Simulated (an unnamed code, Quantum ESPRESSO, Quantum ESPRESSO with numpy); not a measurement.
# Quantum ESPRESSO and the unnamed code on the carriers of GeCl2 (invented, CdI2 type)

Wanted: the same band-edge quantities of GeCl2 (invented, CdI2 type) from two programs at one cell.

Main program and level: Quantum ESPRESSO 7.5 and the unnamed code; DFT PBEsol, scalar-relativistic, plane waves, GBRV ultrasoft pseudopotentials, in the first sound run; inputs show where later runs differ.

Most raw output is cut from this account.

## 1. The structure

It takes space group P-3m1 (No. 164, trigonal). Conventional cell: a = 3.851 Å, b = 3.851 Å, c = 6.237 Å, α = 90.00°, β = 90.00°, γ = 120.00°. Nearest to Ge lie 6 Cl at 2.66 Å. Nearest to Cl lie 3 Ge at 2.66 Å. Farther neighbours and most contacts between anions are not listed.

## 2. Ground state, Quantum ESPRESSO

The self-consistent density of the unstrained cell, on which its band runs build.

scf.in

```
&CONTROL
  calculation = 'scf'
  prefix      = 'x'
  outdir      = './tmp'
  pseudo_dir  = './pseudo'
  tprnfor     = .true.
  tstress     = .true.
/
&SYSTEM
  ibrav       = 0
  nat         = 3
  ntyp        = 2
  ecutwfc     = 45.0
  ecutrho     = 270.0
  occupations = 'fixed'
  nbnd        = 16
/
&ELECTRONS
  conv_thr         = 1.0d-12
  mixing_beta      = 0.7
  electron_maxstep = 100
/
ATOMIC_SPECIES
 Ge     72.6300  Ge.upf
 Cl     35.4500  Cl.upf
CELL_PARAMETERS angstrom
     3.851353676    0.000000000    0.000000000
    -1.925676838    3.335370122    0.000000000
     0.000000000    0.000000000    6.236632778
ATOMIC_POSITIONS crystal
 Ge     0.000000000   0.000000000   0.000000000
 Cl     0.333333333   0.666666667   0.235286238
 Cl     0.666666667   0.333333333   0.764713762
K_POINTS automatic
 9 9 4 0 0 0
```

Started as:

```
$ OMP_NUM_THREADS=1 mpirun -n 4 pw.x -nk 4 -in scf.in > scf.out
```

This step gave:

| Property | Result |
| --- | --- |
| free energy | -3806.3777 eV |
| energy per atom | -1268.7926 eV |
| volume per atom | 26.70 Å³ |
| pressure | -0.04133 GPa |
| gap on the ground-state mesh | 2.342 eV |

At this level the gap is 2.34 eV on the k-mesh of the self-consistent run, which can miss the band edges.

## 3. Bands over the whole zone, Quantum ESPRESSO

Transport needs the bands over the whole zone. They are solved at fixed density on 18×18×8 points, with empty bands.

nscf.in, as its differences from scf.in of step 2:

```diff
@@ -1,3 +1,4 @@
 &CONTROL
-  calculation = 'scf'
+  verbosity = 'high'
+  calculation = 'nscf'
   prefix      = 'x'
@@ -5,6 +6,5 @@
   pseudo_dir  = './pseudo'
-  tprnfor     = .true.
-  tstress     = .true.
 /
 &SYSTEM
+  nbnd = 23
   ibrav       = 0
@@ -15,5 +15,6 @@
   occupations = 'fixed'
-  nbnd        = 16
 /
 &ELECTRONS
+  diago_full_acc = .true.
+  diago_thr_init = 1.0d-9
   conv_thr         = 1.0d-12
@@ -34,2 +35,2 @@
 K_POINTS automatic
- 9 9 4 0 0 0
+ 18 18 8 0 0 0
```

Started as:

```
$ OMP_NUM_THREADS=1 mpirun -n 4 pw.x -nk 4 -in nscf.in > nscf.out
```

This step gave:

```yaml
gap_on_the_band_mesh: 2.342 eV
```

## 4. Effective masses, Quantum ESPRESSO

The curvature is taken from levels at small steps around each extremum, in 13 directions and at two step lengths.

bands.in, as its differences from nscf.in of step 3:

```diff
@@ -2,3 +2,3 @@
   verbosity = 'high'
-  calculation = 'nscf'
+  calculation = 'bands'
   prefix      = 'x'
@@ -34,3 +34,12 @@
  Cl     0.666666667   0.333333333   0.764713762
-K_POINTS automatic
- 18 18 8 0 0 0
+K_POINTS crystal
+ 159
+   0.000000000  0.000000000 -0.500000000 1
+   0.024518479 -0.012259240 -0.500000000 1
+   0.000000000  0.021233626 -0.500000000 1
+   0.000000000  0.000000000 -0.460296363 1
+   0.017337183  0.006345849 -0.500000000 1
+   0.017337183 -0.023683032 -0.500000000 1
+   0.017337183 -0.008668591 -0.471925289 1
+   0.017337183 -0.008668591 -0.528074711 1
+      [... 151 more points cut here ...]
```

Started as:

```
$ OMP_NUM_THREADS=1 mpirun -n 4 pw.x -nk 4 -in bands.in > bands.out
```

This step gave:

```yaml
gap: 2.342 eV
least_direct_gap_at_the_extrema: 2.724 eV
```

Principal masses from central differences at 0.008 and 0.03 1/Å; none where several bands meet, where no mass tensor could be fitted or where the gap at the point is too small for a parabola; 0.04 and 0.08 1/Å away from Γ, extrapolated to zero step, since the plane-wave count jumps with k; further search points (duplicates, points on the flank of a listed extremum, points without a mass tensor) are left out. Band extrema:

```
      band  point      k1      k2   k3  valleys in the zone  degeneracy  E - E_VBM (eV)  direct gap there (eV)  m1 (m_e)  m2 (m_e)  m3 (m_e)  DOS mass of one valley (m_e)  conductivity mass (m_e)  non-parabolicity (1/eV)
conduction      A       0       0  0.5                    1           1           2.342                  2.724     0.345     0.345      2.62                         0.678                    0.486                        -
   valence      H  0.3333  0.3333  0.5                    2           1               0                  4.261      1.22      1.22      1.63                          1.34                     1.33                        -
```

Cartesian directions of the cell. Directional masses, by row:

```
      band  point  branch from the edge  offset from the edge (eV)  m along 100 (m_e)  m along 010 (m_e)  m along 001 (m_e)  m along 110 (m_e)  m along 101 (m_e)  m along 011 (m_e)  m along 111 (m_e)
conduction      A                     1                          0              0.345              0.345               2.62              0.345               0.61               0.61              0.486
   valence      H                     1                          0               1.22               1.22               1.63               1.22               1.39                1.4               1.33
```

The refined gap is 2.342 eV, within a few meV of the value on the ground-state mesh.

## 5. Transport from the interpolated bands, Quantum ESPRESSO

The bands are interpolated by star functions and summed on a fine mesh. With rigid bands and one relaxation time τ, the Seebeck coefficient is free of τ and the conductivities scale with it.

This step: DFT PBEsol, scalar-relativistic, plane waves, GBRV ultrasoft pseudopotentials (Quantum ESPRESSO with numpy post-processing).

Numbers from this step:

```
hole density-of-states mass at 300 K     : 2.48 m_e, all valleys
electron density-of-states mass at 300 K : 0.725 m_e, all valleys; rough where light
gap used                                 : 2.342 eV
```

Mean of the diagonal. The Seebeck coefficient by n-type doping:

```
n-type doping (cm^-3)  300 K (μV/K)  600 K (μV/K)  900 K (μV/K)
               1.0e17          -647          -737          -784
               1.0e18          -449          -538          -586
               3.0e18          -356          -444          -491
               1.0e19          -256          -341          -388
               3.0e19          -171          -250          -294
               1.0e20         -93.7          -155          -195
               3.0e20         -40.4         -78.9          -112
               1.0e21           -14         -32.5         -64.2
```

Mean of the diagonal. Table of Seebeck coefficient by p-type doping:

```
p-type doping (cm^-3)  300 K (μV/K)  600 K (μV/K)  900 K (μV/K)
               1.0e17           825           984          1039
               1.0e18           627           786           841
               3.0e18           533           691           746
               1.0e19           430           587           642
               3.0e19           338           494           548
               1.0e20           245           392           445
               3.0e20           177           304           352
               1.0e21           136           217           252
```

Settings: bands on 18×18×8 points, 1514 star functions (5 a point), sums on 90×90×50; no shift of the gap.

## 6. Deformation potentials, Quantum ESPRESSO

Levels of different cells share no zero. Differences between bands need none; single edges are taken against the potential at the nuclei and a deep semicore band.

This step gave:

```
modulus for uniform scaling (Voigt)     : 13.2 GPa
conduction volume potential             : -1.62 eV, from the deepest semicore band
valence volume potential                : 0.24 eV, from the deepest semicore band
longitudinal constants                  : 41.7, 41.7, 4.4 GPa, along x, y and z of the run's Cartesian frame, ions relaxed
effective acoustic potentials           : 1.95, 1.07 eV, electrons and holes, as the scattering model takes them: the volume part, with a shear part where a uniaxial potential or b and d were obtained; below cubic symmetry the r.m.s. over the strain directions that were run, each counted once
bulk modulus                            : 4.1 GPa
volume deformation potential of the gap : -1.86 eV, dE_gap/dlnV
pressure coefficient of the gap         : -261.6 meV/GPa
```

Central differences at +-0.01; hydro per unit volume strain; mean over a degenerate set; potential at the nuclei: smooth potential under a Gaussian of 0.2 Å, mean over atoms; neither reference gives absolute potentials. Deformation, by row:

```
strain        band  point  kx (Å⁻¹)  ky (Å⁻¹)  kz (Å⁻¹)  dE/d(strain), from the electrostatic potential at the nuclei (eV)  the same from the deepest semicore band (eV)  lowest branch less the mean (eV)  highest branch less the mean (eV)
 hydro  conduction      A         0         0    -0.504                                                             -2.678                                         -1.62                                 -                                  -
 hydro     valence      H     0.544    -0.942    -0.504                                                             -0.818                                          0.24                                 -                                  -
    xx  conduction      A         0         0    -0.504                                                             -4.176                                        -2.731                                 -                                  -
    xx     valence      H     0.544    -0.942    -0.504                                                             -0.464                                          0.98                                 -                                  -
    zz  conduction      A         0         0    -0.504                                                              0.252                                         0.402                                 -                                  -
    zz     valence      H     0.544    -0.942    -0.504                                                             -1.294                                        -1.144                                 -                                  -
```

One per cent more volume, by uniform scaling, moves the gap of 2.34 eV by -19 meV.

## 7. Zone-centre phonons and dielectric response, Quantum ESPRESSO

Polar scattering is set by the two dielectric constants and the longitudinal optical modes, which linear response at the zone centre gives.

This step: DFT PBEsol, scalar-relativistic, plane waves, GBRV ultrasoft pseudopotentials (Quantum ESPRESSO 7.5).

ph.in

```
phonons
&INPUTPH
  prefix = 'x'
  outdir = './tmp'
  fildyn = 'g.dyn'
  tr2_ph = 1.0d-16
  epsil  = .true.
/
0.000000000 0.000000000 0.000000000
```

scf.in is that of step 2.

Started as:

```
$ OMP_NUM_THREADS=1 mpirun -n 4 ph.x -nk 4 -in ph.in > ph.out
```

ε∞:

```
5.22 0.00 0.00
0.00 5.22 0.00
0.00 0.00 3.13
```

Born charge (rows field, columns displacement), before the sum rule (e), principal values of the symmetric part by kind of site:

```
atom  atoms with these values    low  middle   high   mean
 Ge1                        1   1.38    4.26   4.26   3.30
 Cl2                        2  -2.12   -2.12  -0.68  -1.64
```

In full for Cl2:

```
-2.12  0.00  0.00
 0.00 -2.12  0.00
 0.00  0.00 -0.68
```

Normalised displacements of the dynamical-matrix file; no sum rule. Modes at Γ, with each element's share of the kinetic energy (negative means imaginary):

```
mode  frequency (cm⁻¹)     symmetry  Ge %  Cl %
   1             -23.9   E_u L_3' I    66    34
   2             -23.9   E_u L_3' I    66    34
   3             -21.7  A_2u L_2' I    51    49
   4              49.2   E_u L_3' I    34    66
   5              49.2   E_u L_3' I    34    66
   6             159.4    E_g L_3 R     0   100
   7             159.4    E_g L_3 R     0   100
   8             197.7   A_1g L_1 R     0   100
   9             237.4  A_2u L_2' I    49    51
```

Displacements in mode 1 (-23.9 cm⁻¹), the largest set to 1:
```
Ge1 0.00 1.00 0.00
Cl2 0.00 0.72 0.00
Cl3 0.00 0.72 0.00
```

Displacements in mode 3 (-21.7 cm⁻¹), the largest set to 1:
```
Ge1 0.00 0.00 1.00
Cl2 0.00 0.00 0.98
Cl3 0.00 0.00 0.98
```

The three lowest modes stand at up to 24 cm⁻¹ in size, where pure translations would give zero.

## 8. Modes, infrared intensities and the static constant, Quantum ESPRESSO

The dynamical matrix is diagonalised with the sum rule, and the modes' dipoles give the ionic part of the static constant.

dynmat.in

```
&INPUT
  fildyn = 'g.dyn'
  asr    = 'simple'
  fileig = 'dynmat.eig'
  lperm  = .true.
/
```

Started as:

```
$ dynmat.x -in dynmat.in > dynmat.out
```

Unit eigenvectors of the mass-weighted matrix after the sum rule; no LO-TO term. The modes at Γ (shares of kinetic energy by element, %):

```
mode  frequency (cm⁻¹)     symmetry  Ge %  Cl %
   1               0.0   E_u L_3' I    51    49
   2               0.0   E_u L_3' I    51    49
   3               0.0  A_2u L_2' I    51    49
   4              53.2   E_u L_3' I    49    51
   5              53.2   E_u L_3' I    49    51
   6             159.4    E_g L_3 R     0   100
   7             159.4    E_g L_3 R     0   100
   8             197.6   A_1g L_1 R     0   100
   9             238.3  A_2u L_2' I    49    51
```

Displacements in mode 5 (53.2 cm⁻¹), the largest set to 1:
```
Ge1  0.32  0.98  0.00
Cl2 -0.33 -1.00  0.00
Cl3 -0.33 -1.00  0.00
```

Displacements in mode 8 (197.6 cm⁻¹), the largest set to 1:
```
Ge1  0.00  0.00  0.00
Cl2  0.00  0.00  1.00
Cl3  0.00  0.00 -1.00
```

Each mode apart, no LO-TO term. Lines of the infrared spectrum (strongest = 100):

```
position (cm⁻¹)  lines merged        label  IR intensity, relative
             53             2   E_u L_3' I                     100
            159             2    E_g L_3 R                     0.0
            198             1   A_1g L_1 R                     0.0
            238             1  A_2u L_2' I                     5.2
```

ε₀ (ions relaxed, fixed cell):

```
114.8   0.0   0.0
  0.0 114.8   0.0
  0.0   0.0   3.7
```

The highest mode in this list at Γ, 238.3 cm⁻¹, has its largest share on Cl (51 % of the kinetic energy). The infrared spectrum is led by the line at 53 cm⁻¹ (E_u L_3' I), followed by 238 (A_2u L_2' I).

## 9. Bands over the whole zone, the unnamed code

This step: DFT PBEsol, scalar-relativistic, plane waves, PAW; PAW set soft_1 (unnamed code).

input.yaml

```yaml
crystal:
  lattice:
    - [3.8513536758, 0.0, 0.0]
    - [-1.9256768379, 3.3353701222, 0.0]
    - [0.0, 0.0, 6.236632778]
  atoms:
    - { symbol: Ge, position: [0.0, 0.0, 0.0] }
    - { symbol: Cl, position: [0.3333333333, 0.6666666667, 0.235336229] }
    - { symbol: Cl, position: [0.6666666667, 0.3333333333, 0.764663771] }
kpoints:
  mp_grid: { grid: [9, 9, 4] }
  band_path:
    path:
      - [[0.0, 0.0, 0.0], [0.5, 0.0, 0.0], [0.33333333, 0.33333333, 0.0], [0.0, 0.0, 0.0], [0.0, 0.0, 0.5], [0.5, 0.0, 0.5], [0.33333333, 0.33333333, 0.5], [0.0, 0.0, 0.5]]
      - [[0.5, 0.0, 0.5], [0.5, 0.0, 0.0]]
      - [[0.33333333, 0.33333333, 0.5], [0.33333333, 0.33333333, 0.0]]
    npoints: 8
hamiltonian:
  xc: pbesol
  pseudopotentials: { kind: paw, paw: { folder: soft_1 }, xc_functional: pbe }
scf:
  occupations: { method: gaussian, width: 0.01 }
  n_extra_bands: 9
output:
  eigenvalues: true
  boltztrap: { nscf_kmesh: [18, 18, 8] }
checkpoint:
  read: start.run
  write: ck
  compress: false
  write_wavefunctions: false
  write_every: 100000
```

Started as:

```
$ dft run input.yaml --threads 4 --pin off --max-ram 9216MiB --backend cpu --events-out ev --progress --plain --runs-dir out
```

Wall time 4.7 s (4 threads); peak memory 0.46 GiB; 18 s of CPU time.

This step gave:

```yaml
free_energy: -6377.3761 eV
energy_per_atom: -2125.7920 eV
volume_per_atom: 26.70 Å³/atom
gap_on_the_ground_state_mesh: 2.341 eV
direct_gap_on_the_ground_state_mesh: 2.723 eV
```

Electronic bands along the path, in eV, zero at the Fermi level of the run; v1 is the highest filled band, c1 the lowest empty one:

```
    point     v4     v3     v2     v1    c1    c2    c3    c4
        Γ  -3.18  -3.18  -2.83  -2.25  1.31  2.77  2.77  6.41
  halfway  -3.94  -3.01  -2.94  -1.42  2.01  3.08  3.21  6.20
        M  -4.28  -3.26  -3.10  -1.79  2.19  3.45  4.07  5.29
  halfway  -4.33  -3.42  -3.28  -1.53  2.84  3.48  3.99  5.78
        K  -4.63  -3.45  -3.45  -1.42  3.56  3.56  3.85  6.63
  halfway  -3.59  -3.48  -2.91  -1.33  2.65  2.69  3.44  6.43
        Γ  -3.18  -3.18  -2.83  -2.25  1.31  2.77  2.77  6.41
  halfway  -3.25  -3.15  -3.15  -1.82  1.24  2.73  2.73  6.73
        A  -3.26  -3.13  -3.13  -1.55  1.17  2.69  2.69  7.33
  halfway  -3.73  -3.38  -3.10  -1.47  2.17  3.26  3.29  6.23
        L  -3.93  -3.22  -3.20  -1.90  2.36  3.61  3.63  5.72
  halfway  -4.31  -3.18  -3.06  -1.47  2.79  3.30  3.67  6.40
        H  -4.79  -3.07  -3.07  -1.17  3.09  3.09  3.77  7.71
  halfway  -3.73  -3.27  -3.20  -1.36  2.51  3.07  3.45  6.40
        A  -3.26  -3.13  -3.13  -1.55  1.17  2.69  2.69  7.33
jump to L  -3.93  -3.22  -3.20  -1.90  2.36  3.61  3.63  5.72
  halfway  -4.13  -3.18  -3.16  -1.88  2.28  3.54  3.83  5.51
        M  -4.28  -3.26  -3.10  -1.79  2.19  3.45  4.07  5.29
jump to H  -4.79  -3.07  -3.07  -1.17  3.09  3.09  3.77  7.71
  halfway  -4.71  -3.25  -3.25  -1.29  3.32  3.32  3.81  6.97
        K  -4.63  -3.45  -3.45  -1.42  3.56  3.56  3.85  6.63
```

The path shows an indirect gap of 2.34 eV (valence top at H, conduction bottom at A). The least direct gap is 2.72 eV.

## 10. Effective masses, the unnamed code

input.yaml, the sections that differ from step 9:

```yaml
kpoints:
  mp_grid: { grid: [9, 9, 4] }
output:
  eigenvalues: true
  eigenstates:
    kpoints:
      - [0.0, 0.0, -0.5]
      - [0.004903696, -0.002451848, -0.5]
      - [0.0, 0.004246725, -0.5]
      - [0.0, 0.0, -0.492059273]
      - [0.003467437, 0.00126917, -0.5]
      - [0.003467437, -0.004736606, -0.5]
      - [0.003467437, -0.001733718, -0.494385058]
      - [0.003467437, -0.001733718, -0.505614942]
      [... 151 more points cut here ...]
# crystal, hamiltonian, scf, checkpoint: as in step 9
```

Elapsed: 3 s, on 4 threads; peak memory 0.39 GiB; 11 s of CPU time.

Numbers from this step:

* gap: 2.341 eV
* least direct gap at the extrema: 2.723 eV

Principal masses from central differences at 0.008 and 0.03 1/Å; none where several bands meet, where no mass tensor could be fitted or where the gap at the point is too small for a parabola; further search points (duplicates, points on the flank of a listed extremum, points without a mass tensor) are left out. Band extrema:

```
      band  point      k1      k2    k3  valleys in the zone  degeneracy  E - E_VBM (eV)  direct gap there (eV)  m1 (m_e)  m2 (m_e)  m3 (m_e)  DOS mass of one valley (m_e)  conductivity mass (m_e)  non-parabolicity (1/eV)
conduction      A       0       0  -0.5                    1           1           2.341                  2.723     0.347     0.347      2.63                         0.681                    0.488                        -
   valence      H  0.3333  0.3333  -0.5                    2           1               0                  4.258      1.22      1.22      1.64                          1.35                     1.33                        -
```

Cartesian directions of the cell. Directional masses, by row:

```
      band  point  branch from the edge  offset from the edge (eV)  m along 100 (m_e)  m along 010 (m_e)  m along 001 (m_e)  m along 110 (m_e)  m along 101 (m_e)  m along 011 (m_e)  m along 111 (m_e)
conduction      A                     1                          0              0.347              0.347               2.64              0.347              0.612              0.613              0.488
   valence      H                     1                          0               1.22               1.22               1.63               1.22                1.4                1.4               1.33
```

The refined gap is 2.341 eV, within a few meV of the value on the ground-state mesh.

(Part 1 of 2 ends here.)

[Launcher and loader lines and one remark on files are left out of these logs.]

[Logs are printed without paths, hosts, clocks, repeated set-up lines and the standing remarks that a program may print on its own settings, such as how far it seeks lower states.]

[Hosts, paths, dates, database ids (printed as entryN), source tags and the programs' standing remarks are cut or masked in the printed files.]
